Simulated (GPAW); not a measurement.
# STM contrast on alpha-In2S3 ferroelectric layer monolayer

What would a tunnelling microscope show on alpha-In2S3 ferroelectric layer monolayer?

Method: GPAW, PAW setups; layer in a repeated cell with vacuum, relaxation of atoms and in-plane cell, in the first sound run; inputs show where later runs differ, in GPAW 26.7.0.

Report form: the programs' logs are mostly left out.

## Step 1: Starting point

The cell holds 5 atoms: 3 S and 2 In. Cell: a = 3.940 Å, b = 3.940 Å, c = 20.625 Å, α = 90.0°, β = 90.0°, γ = 120.0°. Vacuum lies along c.

## Step 2: Relaxation

Forces are removed first; all later runs use this geometry.

run.py reads:

```python
import json
import numpy as np
from ase import Atoms
from ase.filters import FrechetCellFilter
from ase.optimize import BFGS
from gpaw import GPAW, PW

slab = Atoms(
    ['S', 'In', 'S', 'In', 'S'],
    positions=[
        [0.00000, 0.00000, 7.00000],
        [-0.00000, 2.27476, 8.23837],
        [-0.00000, 2.27476, 10.70837],
        [1.97000, 1.13738, 12.37507],
        [0.00000, 0.00000, 13.62507]],
    cell=[[3.94, 0.0, 0.0], [-1.97, 3.41214, 0.0], [0.0, 0.0, 20.6251]],
    pbc=[True, True, True])

slab.calc = GPAW(mode=PW(600), xc='PBE', kpts={'size': (9, 9, 1), 'gamma': True},
                 occupations={'name': 'fermi-dirac', 'width': 0.05}, nbands='160%',
                 convergence={'density': 1e-05}, maxiter=200,
                 symmetry={'tolerance': 1e-3}, txt='slab.txt')
result = {}
# The in-plane cell is free; stress needs a cell that repeats along all three vectors
path = []
opt = BFGS(FrechetCellFilter(slab, mask=[1, 1, 0, 0, 0, 1]), maxstep=0.2)
opt.attach(lambda: path.append((slab.get_potential_energy(), slab.positions.tolist(), slab.get_forces().tolist())))
result['relaxed'] = bool(opt.run(fmax=0.02, steps=45))
result['path'] = path
result['cell'] = slab.cell.tolist()
print('in-plane lattice', slab.cell.cellpar().round(4)[[0, 1, 5]])
energy = slab.get_potential_energy()
fermi = slab.calc.get_fermi_level()
v = slab.calc.get_electrostatic_potential().mean((0, 1)) - fermi
n = slab.calc.get_pseudo_density().mean((0, 1))
L = slab.cell[2, 2]
z = np.arange(len(v)) * L / len(v)
low, high = slab.positions[:, 2].min(), slab.positions[:, 2].max()
below, above = np.interp([low - 4.8, high + 4.8], z, v)
slopes = [np.interp(x, z, np.gradient(v, z)) for x in (low - 4.8, high + 4.8)]
eps = np.array([[slab.calc.get_eigenvalues(k, s) for k in range(len(slab.calc.get_ibz_k_points()))]
                for s in range(slab.calc.get_number_of_spins())]) - fermi
top, bottom = eps[eps < 0].max(), eps[eps > 0].min()
dipole = slab.get_dipole_moment()[2]
print(f'energy {energy:.4f} eV, Fermi level {fermi:.4f} eV, dipole {dipole:.5f} e A')
print(f'potential 4.8 A off the faces, from the Fermi level: lower {below:.4f} eV, upper {above:.4f} eV')
print(f'slope of the potential there: lower {slopes[0]:.5f}, upper {slopes[1]:.5f} eV/A')
print(f'nearest levels on the mesh: {top:.4f} and {bottom:.4f} eV')
print('magnetic moment', round(slab.get_magnetic_moment(), 3))
result.update(energy=energy, fermi=fermi, dipole=dipole, below=below, above=above, slopes=slopes, edges=[top, bottom],
              z=z.tolist(), v=v.tolist(), n=n.tolist(), positions=slab.positions.tolist(),
              forces=slab.get_forces(apply_constraint=False).tolist(), moments=slab.get_magnetic_moments().tolist())
json.dump(result, open('result.json', 'w'))
```

Launch:

```
OMP_NUM_THREADS=1 OPENBLAS_NUM_THREADS=1 python run.py
```

The job ended after 12 min (1 thread of Intel Xeon Platinum 8488C (Sapphire Rapids), shared host; peak memory 0.49 GiB).

Numbers from this step:

```yaml
dipole_along_the_normal: -0.1723 e·Å
levels_nearest_the_fermi_level_on_the_mesh: -0.6672, 0.5282 eV from the Fermi level
```

Electrostatic potential energy of an electron (without an applied field's), less the Fermi level, planar mean against z:

z (Å), electrostatic potential energy of an electron (without an applied field's), less the Fermi level, planar mean (eV) and a bar from the least value:
```
      0.0        5.7 #############################
      0.5        5.6 #############################
      1.0        5.6 #############################
      1.5        5.5 #############################
      2.0        5.5 #############################
      2.5        5.4 #############################
      3.0        5.3 #############################
      3.5        5.3 ############################
      4.0        5.2 ############################
      4.5        5.2 ############################
      5.0        5.1 ############################
      5.5        4.8 ############################
      6.0        4.0 ##########################
      6.5        0.1 ####################
      7.0      -11.0 #
      7.5       -9.6 ####
      8.0      -11.9 
      8.5      -11.8 
      9.0       -2.1 ################
      9.5        2.3 #######################
     10.0        1.3 ######################
     10.5       -7.8 #######
     11.0       -5.9 ##########
     11.5       -1.8 #################
     12.0       -8.9 #####
     12.5      -11.6 
     13.0       -6.5 #########
     13.5      -11.4 #
     14.0       -1.2 ##################
     14.5        4.6 ###########################
     15.0        5.9 ##############################
     15.5        6.2 ##############################
     16.0        6.2 ##############################
     16.5        6.1 ##############################
     17.0        6.1 ##############################
     17.5        6.0 ##############################
     18.0        6.0 ##############################
     18.5        5.9 ##############################
     19.0        5.9 #############################
     19.5        5.8 #############################
     20.0        5.8 #############################
     20.5        5.7 #############################
```

Pseudo valence density, planar mean against z:

| z (Å) | pseudo valence density, planar mean (e/Å³) |
| --- | --- |
| 3 | 5.2e-6 |
| 4 | 1.1e-4 |
| 5 | 0.00249 |
| 6 | 0.0561 |
| 7 | 0.292 |
| 8 | 0.784 |
| 9 | 0.190 |
| 10 | 0.196 |
| 11 | 0.328 |
| 12 | 0.641 |
| 13 | 0.444 |
| 14 | 0.255 |
| 15 | 0.0203 |
| 16 | 9.3e-4 |
| 17 | 4.6e-5 |

The relaxation lowered the energy of the cell by 0.0744 eV (energies extrapolated to zero smearing; the optimiser's log prints free energies). The largest force left on a free atom is 0.013 eV/Å.

## Step 3: The slab's potential

The work function is the vacuum plateau of the electrostatic potential less the Fermi level; a dipole layer lets the two faces have plateaus of their own.

This step: GPAW, PAW setups; slab in vacuum (GPAW 26.7.0).

The cell differs from the one that the last finished run ended in (c 20.625 → 20.383 Å).

run.py reads:

```python
import json
import numpy as np
from ase import Atoms
from ase.dft.stm import STM
from gpaw import GPAW, PW

slab = Atoms(
    ['S', 'In', 'S', 'In', 'S'],
    positions=[
        [0.00000, -0.00000, 7.00000],
        [0.00000, 2.26430, 8.14287],
        [0.00000, 2.26430, 10.55249],
        [1.96095, 1.13215, 12.17722],
        [-0.00000, 0.00000, 13.38311]],
    cell=[[3.92189, -0.0, 0.0], [-1.96095, 3.39646, 0.0], [0.0, 0.0, 20.3831]],
    pbc=[True, True, False])

slab.calc = GPAW(mode=PW(400), xc='PBE', kpts={'size': (9, 9, 1), 'gamma': True},
                 occupations={'name': 'fermi-dirac', 'width': 0.05}, nbands='160%',
                 convergence={'density': 1e-05}, maxiter=200,
                 poissonsolver={'dipolelayer': 'xy'},
                 symmetry={'tolerance': 1e-3}, txt='slab.txt')
result = {}
energy = slab.get_potential_energy()
fermi = slab.calc.get_fermi_level()
v = slab.calc.get_electrostatic_potential().mean((0, 1)) - fermi
n = slab.calc.get_pseudo_density().mean((0, 1))
L = slab.cell[2, 2]
z = np.arange(len(v)) * L / len(v)
low, high = slab.positions[:, 2].min(), slab.positions[:, 2].max()
below, above = np.interp([low - 4.8, high + 4.8], z, v)
slopes = [np.interp(x, z, np.gradient(v, z)) for x in (low - 4.8, high + 4.8)]
eps = np.array([[slab.calc.get_eigenvalues(k, s) for k in range(len(slab.calc.get_ibz_k_points()))]
                for s in range(slab.calc.get_number_of_spins())]) - fermi
top, bottom = eps[eps < 0].max(), eps[eps > 0].min()
dipole = slab.get_dipole_moment()[2]
print(f'energy {energy:.4f} eV, Fermi level {fermi:.4f} eV, dipole {dipole:.5f} e A')
print(f'potential 4.8 A off the faces, from the Fermi level: lower {below:.4f} eV, upper {above:.4f} eV')
print(f'slope of the potential there: lower {slopes[0]:.5f}, upper {slopes[1]:.5f} eV/A')
print(f'nearest levels on the mesh: {top:.4f} and {bottom:.4f} eV')
print('magnetic moment', round(slab.get_magnetic_moment(), 3))
result.update(energy=energy, fermi=fermi, dipole=dipole, below=below, above=above, slopes=slopes, edges=[top, bottom],
              z=z.tolist(), v=v.tolist(), n=n.tolist(), positions=slab.positions.tolist(),
              forces=slab.get_forces(apply_constraint=False).tolist(), moments=slab.get_magnetic_moments().tolist())

# Images need the states of the whole zone, up to time reversal
slab.calc = slab.calc.fixed_density(symmetry={'point_group': False}, txt='states.txt', nbands='280%',
                                    convergence={'bands': 'CBM+2.3'})
stm = STM(slab)
result['stm'] = []
for bias in [-1.5, 2.0]:
    height = high + 3.0
    current = stm.get_averaged_current(bias, height)
    x, y, h = stm.scan(bias, current)
    i, f = divmod(height / L * stm.ldos.shape[2], 1)
    I = abs((1 - f) * stm.ldos[:, :, int(i)] + f * stm.ldos[:, :, int(i) + 1])
    print(f'bias {bias} V: mean current at 3.0 A {current:.4e}, corrugation {np.ptp(h):.4f} A')
    result['stm'].append(dict(bias=bias, current=current, h=(h - high).tolist(), I=I.tolist()))
json.dump(result, open('result.json', 'w'))
```

It took 2.1 min on 1 thread; peak memory 0.52 GiB.

Numbers from this step:

```yaml
dipole_along_the_normal: -0.1072 e·Å
levels_nearest_the_fermi_level_on_the_mesh: -0.6440, 0.5061 eV from the Fermi level
upper_work_function: 6.410 eV
lower_work_function: 4.956 eV
corrugation_minus_1p5: 0.5894 Å
corrugation_2: 0.4134 Å
upper_ionisation_energy: 7.054 eV
```

The electrostatic potential energy of an electron (without an applied field's), less the Fermi level, planar mean by z:

| z (Å) | electrostatic potential energy of an electron (without an applied field's), less the Fermi level, planar mean (eV) |
| --- | --- |
| 0.0 | 5.68 |
| 0.5 | 4.96 |
| 1.0 | 4.96 |
| 1.5 | 4.96 |
| 2.0 | 4.96 |
| 2.5 | 4.96 |
| 3.0 | 4.96 |
| 3.5 | 4.95 |
| 4.0 | 4.95 |
| 4.5 | 4.94 |
| 5.0 | 4.88 |
| 5.5 | 4.61 |
| 6.0 | 3.30 |
| 6.5 | -2.26 |
| 7.0 | -13.0 |
| 7.5 | -8.86 |
| 8.0 | -13.5 |
| 8.5 | -8.98 |
| 9.0 | -0.314 |
| 9.5 | 2.58 |
| 10.0 | -0.352 |
| 10.5 | -9.96 |
| 11.0 | -3.57 |
| 11.5 | -2.88 |
| 12.0 | -11.4 |
| 12.5 | -9.63 |
| 13.0 | -7.36 |
| 13.5 | -9.84 |
| 14.0 | 1.27 |
| 14.5 | 5.27 |
| 15.0 | 6.17 |
| 15.5 | 6.36 |
| 16.0 | 6.40 |
| 16.5 | 6.41 |
| 17.0 | 6.41 |
| 17.5 | 6.41 |
| 18.0 | 6.41 |
| 18.5 | 6.41 |
| 19.0 | 6.41 |
| 19.5 | 6.41 |
| 20.0 | 6.36 |

The pseudo valence density, planar mean by z:

| z (Å) | pseudo valence density, planar mean (e/Å³) |
| --- | --- |
| 3 | 9.4e-6 |
| 4 | 1.9e-4 |
| 5 | 0.00410 |
| 6 | 0.0861 |
| 7 | 0.300 |
| 8 | 0.953 |
| 9 | 0.144 |
| 10 | 0.235 |
| 11 | 0.313 |
| 12 | 0.855 |
| 13 | 0.409 |
| 14 | 0.208 |
| 15 | 0.0134 |
| 16 | 6.0e-4 |
| 17 | 2.8e-5 |

Tip height over the top atom over a1 and a2. Sample bias -1.5 V, constant current at the mean current 3.0 Å over the top atom.

Values in Å, 12 rows by 16 columns, each cell a mean:
```
3.25 3.22 3.18 3.13 3.04 2.94 2.86 2.80 2.81 2.89 2.97 3.07 3.14 3.19 3.24 3.25
3.20 3.16 3.11 3.04 2.94 2.85 2.78 2.76 2.83 2.91 3.00 3.08 3.15 3.18 3.21 3.22
3.12 3.08 3.01 2.93 2.83 2.75 2.72 2.74 2.83 2.92 3.00 3.07 3.12 3.15 3.16 3.15
3.00 2.94 2.88 2.80 2.72 2.69 2.69 2.74 2.83 2.90 2.96 3.01 3.06 3.07 3.07 3.05
2.88 2.84 2.78 2.74 2.71 2.71 2.72 2.75 2.81 2.87 2.91 2.94 2.96 2.96 2.95 2.93
2.81 2.80 2.79 2.79 2.79 2.79 2.78 2.79 2.80 2.82 2.83 2.84 2.85 2.85 2.84 2.82
2.86 2.89 2.91 2.92 2.92 2.90 2.88 2.84 2.80 2.76 2.74 2.73 2.73 2.75 2.77 2.81
2.97 3.00 3.03 3.03 3.01 2.98 2.94 2.88 2.80 2.73 2.70 2.69 2.72 2.78 2.85 2.91
3.09 3.11 3.12 3.12 3.09 3.04 2.97 2.90 2.81 2.73 2.70 2.72 2.81 2.89 2.97 3.03
3.18 3.19 3.19 3.17 3.13 3.07 2.99 2.91 2.80 2.75 2.76 2.83 2.93 3.02 3.09 3.14
3.24 3.24 3.22 3.19 3.13 3.06 2.97 2.89 2.80 2.79 2.84 2.93 3.03 3.11 3.17 3.21
3.27 3.26 3.22 3.17 3.11 3.02 2.93 2.85 2.80 2.84 2.92 3.01 3.11 3.17 3.22 3.25
```
Columns: a1 from 0 to 0.95; rows upwards: a2 from 0 to 0.95.

Local density of states summed over the bias window over a1 and a2. Sample bias -1.5 V, constant height 3.0 Å over the top atom.

Ten even steps from '_' (0.34 × 1e-4 arbitrary) to '@' (1.71 × 1e-4 arbitrary):
```
@@@@%%**++==::....____....::==++**%%@@@@
%%%%##++==--::..______..::--==++##%%%%@@
##**++==--::..________..::--==++**##%%%%
**++==--::..__________..::--==++****##**
====--::..____________..::--====++++++++
--::::..______________..::::--==========
::....________________....::::--------::
....__________________......::::::::::..
________________________................
________________________________________
__................______________________
....::::::::::......__________________..
::::--------::::....________________....
--==========--::::..______________..::::
==++++++++====--::..____________..::--==
****##****++==--::..__________..::--==++
##%%%%##**++==--::..________..::--==++**
%%@@%%%%##++==--::..______..::--==++##%%
@@@@@@%%**++==::....____....::==++**%%@@
@@@@%%##**==--::..______..::--==**##%%@@
```
Columns: a1 from 0 to 0.95; rows upwards: a2 from 0 to 0.95.

Tip height over the top atom over a1 and a2. Sample bias 2 V, constant current at the mean current 3.0 Å over the top atom.

Values in Å, 12 rows by 16 columns, each cell a mean:
```
3.15 3.14 3.12 3.09 3.04 3.00 2.96 2.94 2.94 2.97 3.01 3.05 3.10 3.13 3.15 3.15
3.13 3.11 3.08 3.05 3.01 2.97 2.95 2.95 2.96 2.99 3.03 3.07 3.10 3.12 3.13 3.14
3.08 3.06 3.04 3.01 2.98 2.96 2.95 2.95 2.97 3.00 3.03 3.06 3.08 3.09 3.10 3.09
3.01 3.00 2.98 2.96 2.95 2.95 2.95 2.95 2.96 2.98 3.00 3.01 3.02 3.03 3.03 3.02
2.95 2.95 2.95 2.95 2.95 2.95 2.95 2.95 2.95 2.95 2.95 2.95 2.95 2.95 2.95 2.95
2.92 2.94 2.95 2.96 2.96 2.96 2.95 2.94 2.92 2.90 2.89 2.88 2.88 2.88 2.89 2.90
2.94 2.97 2.99 3.00 3.00 2.98 2.96 2.93 2.88 2.84 2.81 2.79 2.80 2.82 2.86 2.90
2.99 3.03 3.04 3.05 3.03 3.00 2.96 2.92 2.86 2.80 2.76 2.75 2.79 2.84 2.90 2.94
3.06 3.08 3.09 3.08 3.06 3.02 2.97 2.92 2.85 2.79 2.77 2.79 2.85 2.91 2.96 3.01
3.12 3.13 3.13 3.11 3.08 3.03 2.97 2.92 2.86 2.82 2.83 2.87 2.93 2.99 3.04 3.09
3.15 3.15 3.14 3.12 3.08 3.03 2.97 2.92 2.88 2.87 2.90 2.94 3.01 3.06 3.10 3.13
3.16 3.15 3.14 3.11 3.07 3.02 2.96 2.93 2.91 2.92 2.96 3.01 3.06 3.11 3.14 3.15
```
Columns: a1 from 0 to 0.95; rows upwards: a2 from 0 to 0.95.

Local density of states summed over the bias window over a1 and a2. Sample bias 2 V, constant height 3.0 Å over the top atom.

Ten even steps from '0' (0.83 × 1e-5 arbitrary) to '9' (2.11 × 1e-5 arbitrary):
```
99876543222234567899
98876543222345678899
87765433223345677888
76654333233345667777
65543333333345566666
44433333333344455555
33333333333333444444
22222333222222332332
22223333222222111122
22233333222111111111
22333333221100000011
23444443221000000012
34555543221000000122
45666544311000001134
66776654311000011345
77877654211000112456
88887654311001134567
99987654321112345678
99987654221122456789
99987643222223467899
```
Columns: a1 from 0 to 0.95; rows upwards: a2 from 0 to 0.95.

The layer is gapped, so the Fermi level lies somewhere inside the gap, set by smearing and numerics, and these work functions are no property of the material; the band edges below the vacuum level are. The potential is flat to 1.2e-4 eV/Å where it is read, so the vacuum is wide enough.

## Step 4: A changed run

One more run, with changed settings.

Changes to run.py since step 3:

```diff
@@ -3,3 +3,2 @@
 from ase import Atoms
-from ase.dft.stm import STM
 from gpaw import GPAW, PW
@@ -17,5 +16,5 @@
 
-slab.calc = GPAW(mode=PW(400), xc='PBE', kpts={'size': (9, 9, 1), 'gamma': True},
+slab.calc = GPAW(mode=PW(100), xc='PBE', kpts={'size': (9, 9, 1), 'gamma': True},
                  occupations={'name': 'fermi-dirac', 'width': 0.05}, nbands='160%',
-                 convergence={'density': 1e-05}, maxiter=200,
+                 convergence={'density': 1e-05}, maxiter=50,
                  poissonsolver={'dipolelayer': 'xy'},
@@ -44,16 +43,2 @@
               forces=slab.get_forces(apply_constraint=False).tolist(), moments=slab.get_magnetic_moments().tolist())
-
-# Images need the states of the whole zone, up to time reversal
-slab.calc = slab.calc.fixed_density(symmetry={'point_group': False}, txt='states.txt', nbands='280%',
-                                    convergence={'bands': 'CBM+2.3'})
-stm = STM(slab)
-result['stm'] = []
-for bias in [-1.5, 2.0]:
-    height = high + 3.0
-    current = stm.get_averaged_current(bias, height)
-    x, y, h = stm.scan(bias, current)
-    i, f = divmod(height / L * stm.ldos.shape[2], 1)
-    I = abs((1 - f) * stm.ldos[:, :, int(i)] + f * stm.ldos[:, :, int(i) + 1])
-    print(f'bias {bias} V: mean current at 3.0 A {current:.4e}, corrugation {np.ptp(h):.4f} A')
-    result['stm'].append(dict(bias=bias, current=current, h=(h - high).tolist(), I=I.tolist()))
 json.dump(result, open('result.json', 'w'))
```

Run time: 9.3 s. Hardware: 1 thread; peak memory 0.13 GiB.

The run finished. A setting was moved off its sound value on purpose, so it serves as a test and not as the result.

The fault put into the input: a cutoff far too low (ecut = 100).

The two runs compared:

| quantity | this run | sound run | difference |
| --- | --- | --- | --- |
| dipole along the normal (e·Å) | -0.030749 | -0.10722 | 0.0765 |

One result that differs is the dipole along the normal, -0.0307 e·Å against -0.107 e·Å.

## Step 5: Results

```
work function, upper and lower face (Fermi level placed in the gap by the smearing) : 6.410 and 4.956 eV
ionisation energy from the upper face (highest filled level on the mesh)            : 7.05 eV
electron affinity from the upper face (lowest empty Kohn-Sham level on the mesh)    : 5.90 eV
dipole along the normal                                                             : -0.107 e Å
corrugation at -1.5 V                                                               : 0.589 Å
corrugation at 2 V                                                                  : 0.413 Å
```

**Reading.** The corrugation at constant current is largest at -1.5 V, where the tip height varies by 0.59 Å over the cell. Negative sample bias images filled states, positive bias empty ones. The two faces differ by 1.5 eV, the step that the slab's dipole makes (e p/(ε0 A) gives 1.5 eV), so the dipole layer is needed. The levels nearest the Fermi level on the mesh lie 1.15 eV apart, so the slab is gapped there: the smearing puts the Fermi level inside the gap, and from either face the ionisation energy is the work function plus 0.64 eV. Both are Kohn-Sham levels on the mesh, and semilocal gaps are too small, so the affinity tends to come out too large and the ionisation energy too small. The images are of Tersoff-Hamann type: an s-wave tip, no tip-sample forces, heights closer than in a microscope. The relaxation of atoms and cell ran in a fully periodic cell without the dipole layer, so the atoms of this polar layer felt a small spurious field. Biases count from a Fermi level whose place in the gap is arbitrary, so only their reach past the band edges has a meaning. The layer's cell and atoms come from the relaxation; spin-orbit coupling and temperature are left out.

[Logs are printed without paths, hosts, clocks, repeated set-up lines and the standing remarks that a program may print on its own settings, such as how far it seeks lower states.]

[Hosts, paths, dates, database ids (printed as entryN), source tags and the programs' standing remarks are cut or masked in the printed files.]
